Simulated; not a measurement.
# Simulated STM of Ag(110)-(1x2) missing row, part 2 of 3

What would an STM show on Ag(110)-(1x2) missing row at several biases?

Plane-wave DFT, PBEsol, built-in PAW (the session's first sound run).

So far, work function, upper face (eV): step 2 (relaxation) 4.43.

### Step 3. Images and spectra

This step: plane-wave DFT, PBEsol, built-in PAW; Tersoff-Hamann images.

In the Tersoff-Hamann model the current follows the density of the states between the Fermi level and the bias, at the tip's place. That density is a faint tail, so the mesh is dense, empty bands are added and converged tightly, and narrow windows give the spectrum.

The input, input.yaml:

```yaml
crystal:
  lattice:
    - [8.18, 0.0, 0.0]
    - [0.0, 2.8920667351, 0.0]
    - [0.0, 0.0, 22.7841334701]
  atoms:
    - { symbol: Ag, position: [0.0, 0.0, 0.3730666348] }
    - { symbol: Ag, position: [0.5, 0.0, 0.3730666348] }
    - { symbol: Ag, position: [0.25, 0.5, 0.4365333174] }
    - { symbol: Ag, position: [0.75, 0.5, 0.4365333174] }
    - { symbol: Ag, position: [0.0, 0.0, 0.4966527646] }
    - { symbol: Ag, position: [0.5, 0.0, 0.5015352126] }
    - { symbol: Ag, position: [0.2508052902, 0.5, 0.5606108454] }
    - { symbol: Ag, position: [0.7491947098, 0.5, 0.5606108454] }
    - { symbol: Ag, position: [0.0, 0.0, 0.6173883046] }
kpoints:
  mp_grid: { grid: [8, 20, 1] }
hamiltonian:
  xc: pbesol
scf:
  occupations: { method: fermi_dirac, width: 0.05 }
  convergence: { dr2_threshold: 1.0e-09 }
  n_extra_bands: 20
efield:
  axis: 3
  dipole_correction: true
  ramp_position: 0.97
  ramp_width: 0.06
output:
  band_densities:
    - { e_range: [-0.3, 0] }
    - { e_range: [-1.0, 0] }
    - { e_range: [-2.0, 0] }
    - { e_range: [0, 0.3] }
    - { e_range: [0, 1.0] }
    - { e_range: [0, 2.0] }
    - { e_range: [-2.0, -1.8] }
    - { e_range: [-1.8, -1.6] }
    - { e_range: [-1.6, -1.4] }
    - { e_range: [-1.4, -1.2] }
    - { e_range: [-1.2, -1.0] }
    - { e_range: [-1.0, -0.8] }
    - { e_range: [-0.8, -0.6] }
    - { e_range: [-0.6, -0.4] }
    - { e_range: [-0.4, -0.2] }
    - { e_range: [-0.2, 0.0] }
    - { e_range: [0.0, 0.2] }
    - { e_range: [0.2, 0.4] }
    - { e_range: [0.4, 0.6] }
    - { e_range: [0.6, 0.8] }
    - { e_range: [0.8, 1.0] }
    - { e_range: [1.0, 1.2] }
    - { e_range: [1.2, 1.4] }
    - { e_range: [1.4, 1.6] }
    - { e_range: [1.6, 1.8] }
    - { e_range: [1.8, 2.0] }
  band_residual_tolerance: 0.0001
  dos: { projected: true, e_range: [-5, 4] }
  write_potential: true
  write_density: true
  volumetric_format: npy
```

Started as:

```bash
$ dft run input.yaml --threads 4 --pin off --max-ram 6144MiB --backend cpu --events-out ev --progress --plain --runs-dir out
```

Numbers of over 12 decimals in the logs are rounded to 6 here.

The program printed:

```text
[...]
Crystal: 9 atoms, lattice volume = 539.007 Å³
Basis set: ecut = 420 eV, 10515 PW (Γ)
Bands: 106, of which v1, the nominal top of the filled ones, is band 86 counted from 1 (85 counted from 0)
Symmetry: 4 space group operations
[...]
k-points: 55 of 160
[...]
SCF iter   1: F=—  HF=-67696.642358 eV  |F-HF|=—  |Δ(HF+E_count)|=         —  Δρ=4.54e-3  dr2=1.19e-1  ethr=1.77e-3  p=-0.027 e·Å  D=-9.19e-3 V/Å  ΔV_dip=0.21 eV  dr2_dipole=4.18e-3  V_vac-E_F(+/−)=4.42/4.21 eV  ⟨swp⟩=7.4  Hψ=24521  notcnv=0  defer=334
[...]
SCF iter  10: F=-67696.620125 eV  HF=-67696.620125 eV  |F-HF|=5.82e-11  |Δ(HF+E_count)|=   1.00e-9  Δρ=1.62e-7  dr2=1.49e-10  ethr=1.00e-12  p=-0.019 e·Å  D=-6.27e-3 V/Å  ΔV_dip=0.14 eV  dr2_dipole=2.67e-12  V_vac-E_F(+/−)=4.44/4.29 eV  ⟨swp⟩=21.4  Hψ=27178  notcnv=0
SCF 1 converged in 10 iterations: F = -67696.620125 eV  dr2 = 1.49e-10
[...]
SCF converged after 10 iterations
Free energy (F): -67696.620125 eV
[...]
Internal energy: -67696.593840 eV  (E = F + TS)
E sigma→0 (E₀):  -67696.606983 eV
Entropy (-TS):   -0.026284 eV (-2.920 meV/atom)
Fermi energy:    1.780274 eV
Dipole field:    D = -0.006266 V/Å  (p = -0.018664 e·Å, saw-weighted, corrected)
Work function:   Φ+ = 4.4350 eV   Φ− = 4.2923 eV
[...]
--- Band table (eV; the first three rows and the last of 55) ---
  k-point 0: bands = [... 82 lower, -1.0259, -0.9876, -0.8707, 0.0949, 0.9065, 1.1823, 2.4798, 2.7662, ... 16 higher]
  k-point 1: bands = [... 82 lower, -0.9393, -0.8886, -0.8434, 0.1807, 0.9967, 1.2533, 2.5943, 2.8175, ... 16 higher]
  k-point 2: bands = [... 82 lower, -1.0140, -0.6663, -0.6226, 0.3872, 1.2349, 1.4532, 2.9128, 2.9679, ... 16 higher]
  k-point 54: bands = [... 82 lower, 1.9248, 2.0193, 2.0783, 3.4504, 3.5200, 3.9076, 4.0493, 4.9119, ... 16 higher]
--- Band densities, each state counted as filled ---
  window                                       electrons  max residual (eV)  cut levels
  e_range: [-0.3, 0]                            0.875000             4.2e-6           0
  e_range: [-1, 0]                              2.587500             4.2e-6           0
  e_range: [-2, 0]                              4.737500             4.2e-6           0
  e_range: [0, 0.3]                             0.750000             2.0e-5           0
  e_range: [0, 1]                               2.837500             4.7e-5           0
  e_range: [0, 2]                               6.087500             4.7e-5           0
  e_range: [-2, -1.8]                           0.575000             1.0e-6           0
  e_range: [-1.8, -1.6]                         0.512500             9.4e-7           0
  e_range: [-1.6, -1.4]                         0.225000             9.6e-7           0
  e_range: [-1.4, -1.2]                         0.325000             9.1e-7           0
  e_range: [-1.2, -1]                           0.512500             2.7e-6           0
  e_range: [-1, -0.8]                           0.612500             2.3e-6           0
  e_range: [-0.8, -0.6]                         0.325000             9.2e-7           0
  e_range: [-0.6, -0.4]                         0.487500             2.6e-6           0
  e_range: [-0.4, -0.2]                         0.512500             1.0e-6           0
  e_range: [-0.2, 0]                            0.650000             4.2e-6           0
  e_range: [0, 0.2]                             0.575000             2.0e-5           0
  e_range: [0.2, 0.4]                           0.450000             2.0e-5           0
  e_range: [0.4, 0.6]                           0.737500             4.7e-5           0
  e_range: [0.6, 0.8]                           0.500000             2.9e-5           0
  e_range: [0.8, 1]                             0.575000             4.7e-5           0
  e_range: [1, 1.2]                             0.650000             3.9e-5           0
  e_range: [1.2, 1.4]                           0.700000             2.5e-5           0
  e_range: [1.4, 1.6]                           0.662500             2.1e-5           0
  e_range: [1.6, 1.8]                           0.800000             1.9e-5           0
  e_range: [1.8, 2]                             0.437500             2.3e-5           0
```

Run time: 2.2 min. Hardware: 4 threads of Arm Neoverse V2, shared host; peak memory 3.5 GiB; 8.9 min of CPU time.

Numbers from this step:

| Quantity | Value |
| --- | --- |
| energy at zero smearing | -67696.6070 eV |
| work function, upper face | 4.435 eV |
| work function, lower face | 4.292 eV |
| dipole along the normal | -0.01866 e·Å |
| decay constant at -0.3 V | 1.170 Å⁻¹ |
| decay constant at -1 V | 1.177 Å⁻¹ |
| decay constant at -2 V | 1.196 Å⁻¹ |
| decay constant at +0.3 V | 1.162 Å⁻¹ |
| decay constant at +1 V | 1.125 Å⁻¹ |
| decay constant at +2 V | 0.9332 Å⁻¹ |
| step between the vacuum levels | 0.1428 eV |

Tip height over the top atom over a1 and a2. Constant current at the density 1.029e-05 e/Å^3, sample bias +0.3 V.

Ten even steps from '_' (2.72 Å) to '@' (3.81 Å):
```
@@@@@@@@@@%%####**++==--..__________..--==++**####%%@@@@@@@@
@@@@@@@@@@%%####**++==--..__________..--==++**####%%@@@@@@@@
@@@@@@@@@@%%####**++==--..__________..--==++**####%%@@@@@@@@
@@@@@@@@%%%%####**++==--..__________..--==++**####%%%%@@@@@@
@@@@@@@@%%%%##****++==::..__________..::==++****##%%%%@@@@@@
@@@@@@@@%%%%##****++==::..__________..::==++****##%%%%@@@@@@
@@@@@@@@%%%%##****++==::..__________..::==++****##%%%%@@@@@@
@@@@@@@@%%%%##****++==::..__________..::==++****##%%%%@@@@@@
@@@@@@@@%%%%##****++==::..__________..::==++****##%%%%@@@@@@
@@@@@@@@%%%%##****++==::..__________..::==++****##%%%%@@@@@@
@@@@@@@@%%%%##****++==::..__________..::==++****##%%%%@@@@@@
@@@@@@@@%%%%##****++==::..__________..::==++****##%%%%@@@@@@
@@@@@@@@%%%%##****++==::..__________..::==++****##%%%%@@@@@@
@@@@@@@@%%%%##****++==::..__________..::==++****##%%%%@@@@@@
@@@@@@@@%%%%##****++==::..__________..::==++****##%%%%@@@@@@
@@@@@@@@%%%%####**++==--..__________..--==++**####%%%%@@@@@@
@@@@@@@@@@%%####**++==--..__________..--==++**####%%@@@@@@@@
@@@@@@@@@@%%####**++==--..__________..--==++**####%%@@@@@@@@
@@@@@@@@@@%%####**++==--..__________..--==++**####%%@@@@@@@@
@@@@@@@@@@%%####**++==--..__________..--==++**####%%@@@@@@@@
```
Columns: a1 from 0 to 0.967; rows upwards: a2 from 0 to 0.95.

Tip height over the top atom over a1 and a2. Constant current at the density 4.100e-05 e/Å^3, sample bias +1 V.

Ten even steps from '_' (2.67 Å) to '@' (3.81 Å):
```
@@@@@@@@@@%%%%##**++==--::..______..::--==++**##%%%%@@@@@@@@
@@@@@@@@@@%%####**++==--::..______..::--==++**####%%@@@@@@@@
@@@@@@@@@@%%####**++==--::..______..::--==++**####%%@@@@@@@@
@@@@@@@@@@%%####**++==--::..______..::--==++**####%%@@@@@@@@
@@@@@@@@@@%%####**++==--::..______..::--==++**####%%@@@@@@@@
@@@@@@@@@@%%####**++==--::..______..::--==++**####%%@@@@@@@@
@@@@@@@@%%%%####**++==--::..______..::--==++**####%%%%@@@@@@
@@@@@@@@%%%%####**++==--::..______..::--==++**####%%%%@@@@@@
@@@@@@@@%%%%####**++==--::..______..::--==++**####%%%%@@@@@@
@@@@@@@@%%%%####**++==--::..______..::--==++**####%%%%@@@@@@
@@@@@@@@%%%%####**++==--::..______..::--==++**####%%%%@@@@@@
@@@@@@@@%%%%####**++==--::..______..::--==++**####%%%%@@@@@@
@@@@@@@@%%%%####**++==--::..______..::--==++**####%%%%@@@@@@
@@@@@@@@@@%%####**++==--::..______..::--==++**####%%@@@@@@@@
@@@@@@@@@@%%####**++==--::..______..::--==++**####%%@@@@@@@@
@@@@@@@@@@%%####**++==--::..______..::--==++**####%%@@@@@@@@
@@@@@@@@@@%%####**++==--::..______..::--==++**####%%@@@@@@@@
@@@@@@@@@@%%####**++==--::..______..::--==++**####%%@@@@@@@@
@@@@@@@@@@%%%%##**++==--::..______..::--==++**##%%%%@@@@@@@@
@@@@@@@@@@%%%%##**++==--::..______..::--==++**##%%%%@@@@@@@@
```
Columns: a1 from 0 to 0.967; rows upwards: a2 from 0 to 0.95.

Tip height over the top atom over a1 and a2. Constant current at the density 1.160e-05 e/Å^3, sample bias -0.3 V.

Ten even steps from '0' (2.83 Å) to '9' (3.80 Å):
```
999988765432100000123456788999
999988765432100000123456788999
999988765432100000123456788999
999988765432100000123456788999
999988765432100000123456788999
999988765432100000123456788999
999988765432100000123456788999
999988765432100000123456788999
999988765432100000123456788999
999988765432100000123456788999
999988765432100000123456788999
999988765432100000123456788999
999988765432100000123456788999
999988765432100000123456788999
999988765432100000123456788999
999988765432100000123456788999
999988765432100000123456788999
999988765432100000123456788999
999988765432100000123456788999
999988765432100000123456788999
```
Columns: a1 from 0 to 0.967; rows upwards: a2 from 0 to 0.95.

Tip height over the top atom over a1 and a2. Constant current at the density 4.092e-05 e/Å^3, sample bias -1 V.

Ten even steps from '0' (2.60 Å) to '9' (3.85 Å):
```
999988765432100000123456788999
999988765432100000123456788999
999988765432100000123456788999
999988765432100000123456788999
999988765432100000123456788999
999988765432100000123456788999
999988765432100000123456788999
999988765432100000123456788999
999988765432100000123456788999
999988765432100000123456788999
999988765432100000123456788999
999988765432100000123456788999
999988765432100000123456788999
999988765432100000123456788999
999988765432100000123456788999
999988765432100000123456788999
999988765432100000123456788999
999988765432100000123456788999
999988765432100000123456788999
999988765432100000123456788999
```
Columns: a1 from 0 to 0.967; rows upwards: a2 from 0 to 0.95.

Density over a1 and a2. Constant height 3.5 Å over the top atom, sample bias +0.3 V.

Ten even steps from '0' (0.21 × 1e-5 e/Å³) to '9' (2.20 × 1e-5 e/Å³):
```
999876543210000000001234567899
999876533210000000001233567899
999876533210000000001233567899
998876532210000000001223567889
998876432210000000001223467889
998775432210000000001223457789
998765432210000000001223456789
998765432210000000001223456789
988765432210000000001223456788
988765432210000000001223456788
988765432210000000001223456788
998765432210000000001223456789
998765432210000000001223456789
998775432210000000001223457789
998876432210000000001223467889
998876532210000000001223567889
999876533210000000001233567899
999876533210000000001233567899
999876543210000000001234567899
999876543210000000001234567899
```
Columns: a1 from 0 to 0.967; rows upwards: a2 from 0 to 0.95.

The local density of states 4 A over the top atom by energy, zero at the Fermi level; values in e/(Å³ eV):

| energy (eV) | mean over the cell | over Ag (atom 9) |
| --- | --- | --- |
| -1.90 | 9.4e-7 | 2.1e-6 |
| -1.70 | 2.9e-6 | 7.5e-6 |
| -1.50 | 1.2e-6 | 3.0e-6 |
| -1.30 | 4.2e-6 | 1.1e-5 |
| -1.10 | 5.6e-6 | 1.4e-5 |
| -0.90 | 1.7e-5 | 3.9e-5 |
| -0.70 | 1.2e-5 | 2.8e-5 |
| -0.50 | 1.0e-5 | 2.4e-5 |
| -0.30 | 1.4e-5 | 2.9e-5 |
| -0.10 | 1.2e-5 | 2.0e-5 |
| 0.10 | 1.5e-5 | 2.9e-5 |
| 0.30 | 9.4e-6 | 1.9e-5 |
| 0.50 | 1.3e-5 | 2.5e-5 |
| 0.70 | 1.6e-5 | 3.3e-5 |
| 0.90 | 1.4e-5 | 2.7e-5 |
| 1.10 | 5.5e-5 | 1.2e-4 |
| 1.30 | 1.5e-4 | 3.5e-4 |
| 1.50 | 1.6e-4 | 3.7e-4 |
| 1.70 | 1.0e-4 | 2.1e-4 |
| 1.90 | 7.8e-5 | 1.6e-4 |

States from -2 to 0 eV. Planar mean of the window's density against height over the top atom:

| height over the top atom (Å) | planar mean of the window's density (e/Å³) |
| --- | --- |
| 1.50 | 0.00440 |
| 1.75 | 0.00269 |
| 2.00 | 0.00159 |
| 2.25 | 9.2e-4 |
| 2.50 | 5.2e-4 |
| 2.75 | 3.0e-4 |
| 3.00 | 1.7e-4 |
| 3.25 | 9.3e-5 |
| 3.50 | 5.1e-5 |
| 3.75 | 2.8e-5 |
| 4.00 | 1.6e-5 |
| 4.25 | 8.6e-6 |
| 4.50 | 4.7e-6 |
| 4.75 | 2.6e-6 |
| 5.00 | 1.4e-6 |
| 5.25 | 7.6e-7 |
| 5.50 | 4.2e-7 |
| 5.75 | 2.3e-7 |
| 6.00 | 1.2e-7 |
| 6.25 | 6.8e-8 |
| 6.50 | 3.7e-8 |
| 6.75 | 2.1e-8 |
| 7.00 | 1.2e-8 |

Projected DOS per atom over height of the atomic layer and energy from the Fermi level. Layers: Ag2 Ag2 Ag2 Ag2 Ag from below.

Ten even steps from '0' (0.03 states/eV) to '9' (4.98 states/eV), each cell a mean:
```
00000
00000
00000
00000
00000
00000
00000
00000
00000
00000
00000
00000
00000
00000
00000
00000
44444
97688
84568
84548
76686
56455
```
Columns: height of the atomic layer (Å) from 8.5 to 14.1 (not evenly spaced); rows upwards: energy from the Fermi level (eV) from -4.97 to 3.92.

Band density in the ca plane at fractional y = 0.000, with atoms of Ag within 0.2 Å of it.

Values in units of 1e-2 Å⁻³, 12 rows by 16 columns, each cell a mean:
```
0.0 0.0 0.0 0.1 0.5 1.0 0.3 0.5 1.6 0.4 0.6 1.0 0.4 0.0 0.0 0.0
0.0 0.0 0.0 0.1 0.3 0.5 0.3 0.3 0.3 0.3 0.4 0.5 0.2 0.0 0.0 0.0
0.0 0.0 0.0 0.0 0.2 0.4 0.4 0.4 0.3 0.4 0.5 0.4 0.1 0.0 0.0 0.0
0.0 0.0 0.0 0.0 0.2 0.4 0.4 0.4 0.3 0.4 0.5 0.2 0.1 0.0 0.0 0.0
0.0 0.0 0.0 0.1 0.4 0.4 0.3 0.4 0.4 0.4 0.3 0.1 0.0 0.0 0.0 0.0
0.0 0.0 0.0 0.1 0.6 1.6 0.5 0.5 2.3 0.6 0.2 0.1 0.0 0.0 0.0 0.0
0.0 0.0 0.0 0.1 0.6 1.1 0.4 0.5 1.6 0.5 0.3 0.1 0.0 0.0 0.0 0.0
0.0 0.0 0.0 0.1 0.3 0.4 0.3 0.4 0.4 0.4 0.4 0.2 0.0 0.0 0.0 0.0
0.0 0.0 0.0 0.0 0.2 0.3 0.4 0.4 0.3 0.4 0.5 0.3 0.1 0.0 0.0 0.0
0.0 0.0 0.0 0.0 0.2 0.4 0.4 0.3 0.3 0.4 0.5 0.4 0.1 0.0 0.0 0.0
0.0 0.0 0.0 0.1 0.4 0.5 0.3 0.3 0.4 0.3 0.4 0.5 0.3 0.0 0.0 0.0
0.0 0.0 0.0 0.1 0.6 1.5 0.4 0.6 2.4 0.4 0.9 1.4 0.4 0.1 0.0 0.0
```
Columns run along c (16.0 Å, from fractional 0.13 to 0.84 of the cell), rows up along a (8.2 Å). Atoms in or near the plane, at fractional coordinates: Ag at (0.37, 0.00), Ag at (0.37, 0.50), Ag at (0.50, 0.00), Ag at (0.50, 0.50), Ag at (0.62, 0.00).

Band density in the ca plane at fractional y = 0.000, with atoms of Ag within 0.2 Å of it.

Ten steps, logarithmic in the rise over the least value, from '0' (0.00 Å⁻³) to '9' (0.12 Å⁻³), each cell a mean:
```
00000000123567788644679986445787775421000000
00000000123466555444566665444555665321000000
00000000113455554444454444444455554321000000
00000000012345555444444444455555543210000000
00000000012234455555444444555554432110000000
00000000011234455555444444555544322100000000
00000000012234455554444445555543321000000000
00000000012345555444444455555443211000000000
00000000012455554444445555544432110000000000
00000000113456676444457875544332110000000000
00000000123455797544468986544322100000000000
00000000123456687544458986544322100000000000
00000000112456555444456665544332110000000000
00000000012345555444444455554433210000000000
00000000012344555544444445555443211000000000
00000000011234455555444444555544321100000000
00000000011234455555444444555554332100000000
00000000012344555554444444455555433210000000
00000000112345555444444444444555543211000000
00000000123456554444555554444455654321000000
00000000123566676544577876445676665421000000
00000000124567898644689987446898775421000000
```
Columns run along c (16.0 Å, from fractional 0.13 to 0.84 of the cell), rows up along a (8.2 Å). Atoms in or near the plane, at fractional coordinates: Ag at (0.37, 0.00), Ag at (0.37, 0.50), Ag at (0.50, 0.00), Ag at (0.50, 0.50), Ag at (0.62, 0.00).

Band density in the ca plane at fractional y = 0.000, with atoms of Ag within 0.2 Å of it.

Ten steps, logarithmic in the rise over the least value, from '0' (0.00 Å⁻³) to '9' (0.25 Å⁻³), each cell a mean:
```
00000000113466788544579985445787665321000000
00000000012456665444456654444555654311000000
00000000012345554444444444444445543210000000
00000000011234444444444444444444432110000000
00000000001233444444444444455444322100000000
00000000001233444444444444555443221000000000
00000000001234444444444445555433211000000000
00000000012344554444444445554432110000000000
00000000012345555444445555544322100000000000
00000000012456677544457876544321100000000000
00000000012456798543468986543321100000000000
00000000012456787543458986544321100000000000
00000000012456666444446665544321100000000000
00000000012345554444444455544332110000000000
00000000011234444444444445554432210000000000
00000000001233444444444444555443211000000000
00000000001233444444444444455443321100000000
00000000011234444444444444444444432100000000
00000000012344554444444444444445543210000000
00000000012355555444445544444445654210000000
00000000013456677544568865345776664321000000
00000000113466898644589986445898665321000000
```
Columns run along c (16.0 Å, from fractional 0.13 to 0.84 of the cell), rows up along a (8.2 Å). Atoms in or near the plane, at fractional coordinates: Ag at (0.37, 0.00), Ag at (0.37, 0.50), Ag at (0.50, 0.00), Ag at (0.50, 0.50), Ag at (0.62, 0.00).

By hand: a state at energy E under a flat barrier decays with κ = 0.512 √(barrier in eV) Å⁻¹. For the window at +0.3 V the mean barrier is 4.44 − (+0.15) = 4.29 eV, so κ = 1.06 Å⁻¹ for states at the zone centre; the fit gives 1.16 Å⁻¹. It is larger, as for states with momentum along the surface, which decay faster.

Over the biases and setpoints the corrugation runs from 0.97 to 1.8 Å.

(Part 2 of 3 ends here.)

[Logs are printed without paths, hosts, clocks, repeated set-up lines and the standing remarks that a program may print on its own settings, such as how far it seeks lower states.]

[Hosts, paths, dates, database ids (printed as entryN), source tags and the programs' standing remarks are cut or masked in the printed files.]
